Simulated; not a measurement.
# The 1T-SiO2 bilayer (AA) between two gates, part 2 of 2

How does the 1T-SiO2 bilayer (AA) take up charge from its gate?

Plane-wave DFT, PBE-D3(BJ), built-in PAW.

So far. Step 9 (Gated layer, added electrons -15×10¹³ per cm²): Against the uncharged case this takes -8.64 V.

### 11. Relaxing the charged layer, added electrons -15×10¹³ per cm² (continued)

Relaxation path:

```csv
step,energy less that of the first step (eV),largest force component (eV/Å)
1,0.0000,0.5603
2,-0.0054,0.2973
3,-0.0074,0.0036
4,-0.0074,0.0002
```

Forces are held to the 6 operations that the run works with; a distortion that breaks them can't arise in this run.

The atoms that moved most (Å):

```csv
atom,dx,dy,dz,length
Si2,0.000,0.000,-0.033,0.033
O3,0.000,0.000,-0.024,0.024
O1,0.000,0.000,-0.017,0.017
Si5,0.000,0.000,0.008,0.008
O6,0.000,0.000,-0.007,0.007
```

The relaxed structure:

```xyz
6
Lattice="2.6876 0.0000 0.0000 -1.3438 2.3275 0.0000 0.0000 0.0000 43.0657" Properties=species:S:1:pos:R:3
O     1.3438    0.7758   18.2828
Si    0.0000    0.0000   19.1850
O     0.0000    1.5517   20.1094
O     1.3438    0.7758   22.9321
Si    0.0000    0.0000   23.8565
O     0.0000    1.5517   24.7588
```

Numbers from this step:

```
energy at zero smearing                                                             : -3546.1434 eV
potential beyond the upper barrier and gate, less the barrier, from the Fermi level : 13.98 eV
```

The relaxation took 4 steps and lowered the energy by 0.0074 eV; the largest force on the free atoms ends at 2.1e-4 eV/Å.

### 12. Relaxing the charged layer, added electrons 15×10¹³ per cm²

input.yaml

```yaml
crystal:
  lattice:
    - [2.6875576346, 0.0, 0.0]
    - [-1.3437788173, 2.3274931857, 0.0]
    - [0.0, 0.0, 43.0656715843]
  atoms:
    - { symbol: O, position: [0.6666666667, 0.3333333333, 0.4249324189] }
    - { symbol: Si, position: [0.0, 0.0, 0.4462393428] }
    - { symbol: O, position: [0.3333333333, 0.6666666667, 0.4675075848] }
    - { symbol: O, position: [0.6666666667, 0.3333333333, 0.5324924152] }
    - { symbol: Si, position: [0.0, 0.0, 0.5537606572] }
    - { symbol: O, position: [0.3333333333, 0.6666666667, 0.5750675811] }
  periodic: [true, true, false]
  symmetry: { detect: true }
total_charge: -0.09383
kpoints:
  mp_grid: { grid: [24, 24, 1] }
hamiltonian:
  xc: pbe
  dispersion: d3bj
scf:
  occupations: { method: fermi_dirac, width: 0.05 }
  convergence: { dr2_threshold: 1.0e-09 }
relax:
  f_tol: 0.003
  max_steps: 50
  constraints: [{ site: 3, fix: z }]
external_charges:
  - { charge: 0, barrier: 10, axis: 3, height: 27.766, sigma: 0.25 }
  - { charge: 0.046915, axis: 3, height: 29.266, sigma: 0.42 }
  - { charge: 0, barrier: 10, axis: 3, height: 15.3, sigma: 0.25 }
  - { charge: 0.046915, axis: 3, height: 13.8, sigma: 0.42 }
output:
  write_potential: true
  write_density: true
  volumetric_format: npy
```

On the command line:

```console
> dft run input.yaml --threads 4 --pin off --max-ram 6144MiB --backend cpu --events-out ev --progress --plain --runs-dir out
```

It took 64 s on 4 threads of Arm Neoverse N1, shared host; peak memory 0.69 GiB; 4.2 min of CPU time.

The steps of the relaxation:

```csv
step,energy less that of the first step (eV),largest force component (eV/Å)
1,0.0000,0.4284
2,-0.0056,0.2462
3,-0.0076,0.0154
4,-0.0076,0.0007
```

The run keeps the 6 symmetry operations that it works with, so distortions that break them were not tested.

The atoms that moved most (Å):

```csv
atom,dx,dy,dz,length
O1,0.000,0.000,-0.093,0.093
O3,0.000,0.000,-0.079,0.079
Si2,0.000,0.000,-0.076,0.076
O6,0.000,0.000,0.014,0.014
```

Final coordinates:

```xyz
6
Lattice="2.6876 0.0000 0.0000 -1.3438 2.3275 0.0000 0.0000 0.0000 43.0657" Properties=species:S:1:pos:R:3
O     1.3438    0.7758   18.2066
Si    0.0000    0.0000   19.1412
O     0.0000    1.5517   20.0544
O     1.3438    0.7758   22.9321
Si    0.0000    0.0000   23.8456
O     0.0000    1.5517   24.7799
```

Numbers from this step:

```yaml
energy_at_zero_smearing: -3547.1704 eV
potential_beyond_the_upper_barrier_and_gate_less_the_barrier_from_the_fermi_level: -2.972 eV
```

The relaxation took 4 steps and lowered the energy by 0.0076 eV; the largest force on the free atoms ends at 6.5e-4 eV/Å.

### 13. The same run with other settings

A run with a changed input: it repeats the earlier run at 3 × 10¹³ added electrons per cm² with basis.ecutwfc to 200 eV, scf.occupations.width from 0.02585 removed and scf.occupations.method from fermi_dirac to tetrahedron_uncorrected.

input.yaml, the sections that differ from step 12:

```yaml
total_charge: -0.018766
kpoints:
  mp_grid: { grid: [66, 66, 1] }
scf:
  occupations: { method: tetrahedron_uncorrected }
  convergence: { dr2_threshold: 1.0e-10 }
output:
  forces: true
  eigenvalues: true
  write_potential: true
  write_density: true
  volumetric_format: npy
external_charges:
  - { charge: 0, barrier: 10, axis: 3, height: 27.766, sigma: 0.25 }
  - { charge: 0.009383, axis: 3, height: 29.266, sigma: 0.42 }
  - { charge: 0, barrier: 10, axis: 3, height: 15.3, sigma: 0.25 }
  - { charge: 0.009383, axis: 3, height: 13.8, sigma: 0.42 }
basis:
  ecutwfc: "200 eV"
# crystal, hamiltonian: as in step 12
# relax: removed
```

Elapsed: 61 s, on 4 threads; peak memory 0.83 GiB; 4 min of CPU time.

```csv
quantity,this run,earlier run,difference
"potential beyond the upper barrier and gate, less the barrier, from the Fermi level (eV)",1.958,1.130,0.83
```

It moves by +0.827 eV.

The change shows in the results, which are not taken further.

### 14. The same run with other settings

Another changed input: it repeats the earlier run at 3 × 10¹³ added electrons per cm² with scf.mixing.algorithm to msr1, scf.mixing.beta to 0.2, scf.mixing.ndim to 2, basis.ecutrho_ratio to 6 and basis.ecutwfc to 300 eV.

Edit input.yaml of step 13 so:

```diff
@@ -21,4 +21,5 @@
 scf:
-  occupations: { method: tetrahedron_uncorrected }
+  occupations: { method: fermi_dirac, width: 0.02585 }
   convergence: { dr2_threshold: 1.0e-10 }
+  mixing: { algorithm: msr1, beta: 0.2, ndim: 2 }
 output:
@@ -35,2 +36,3 @@
 basis:
-  ecutwfc: "200 eV"
+  ecutrho_ratio: 6
+  ecutwfc: "300 eV"
```

Run time: 2.3 min. Hardware: 4 threads; peak memory 1.4 GiB.

```csv
quantity,this run,earlier run,difference
"potential beyond the upper barrier and gate, less the barrier, from the Fermi level (eV)",1.214,1.130,0.083
```

It moves by +0.0834 eV.

The change shows in the results, which are not taken further.

### 15. Outcome

| Item | Value |
| --- | --- |
| gap with uncharged gates | 6.47 eV |
| gate voltage at 15×10¹³ holes per cm² | -8.64 V |
| gate voltage at 15×10¹³ electrons per cm² | +8.58 V |
| total capacitance near 11.5×10¹³ holes per cm² | 4.44 µF/cm² |

Putting 15×10¹³ holes per cm² on the layer takes -8.64 V on the gates; how far the Fermi level moves against the bands is taken for single layers without spin and with an even electron count alone. Between the first holes and the first electrons the voltage runs over 8.69 V: the drop across the plates for that charge, plus the way of the Fermi level through the region of the 6.47 eV gap. The zero of the voltage lies where the smearing puts the uncharged Fermi level. Plates 4.5 Å apart on both sides would give 3.94 µF/cm² in vacuum; the computed total runs from 1.1 to 4.91 µF/cm². A value over that of the plates means that the screening charge has its centre outside the outer atoms; a low density of states works the other way. Few carriers sample few k-points, so the slopes at the lowest densities depend on the mesh and on the temperature. The gates are charged sheets behind model barriers, not atoms.

[Logs are printed without paths, hosts, clocks, repeated set-up lines and the standing remarks that a program may print on its own settings, such as how far it seeks lower states.]

[Hosts, paths, dates, database ids (printed as entryN), source tags and the programs' standing remarks are cut or masked in the printed files.]

[Maps of the electrostatic potential energy from the program leave out the sawtooth potential of an applied field or a dipole correction, so their vacuum need not be flat; planar profiles and work functions include it.]
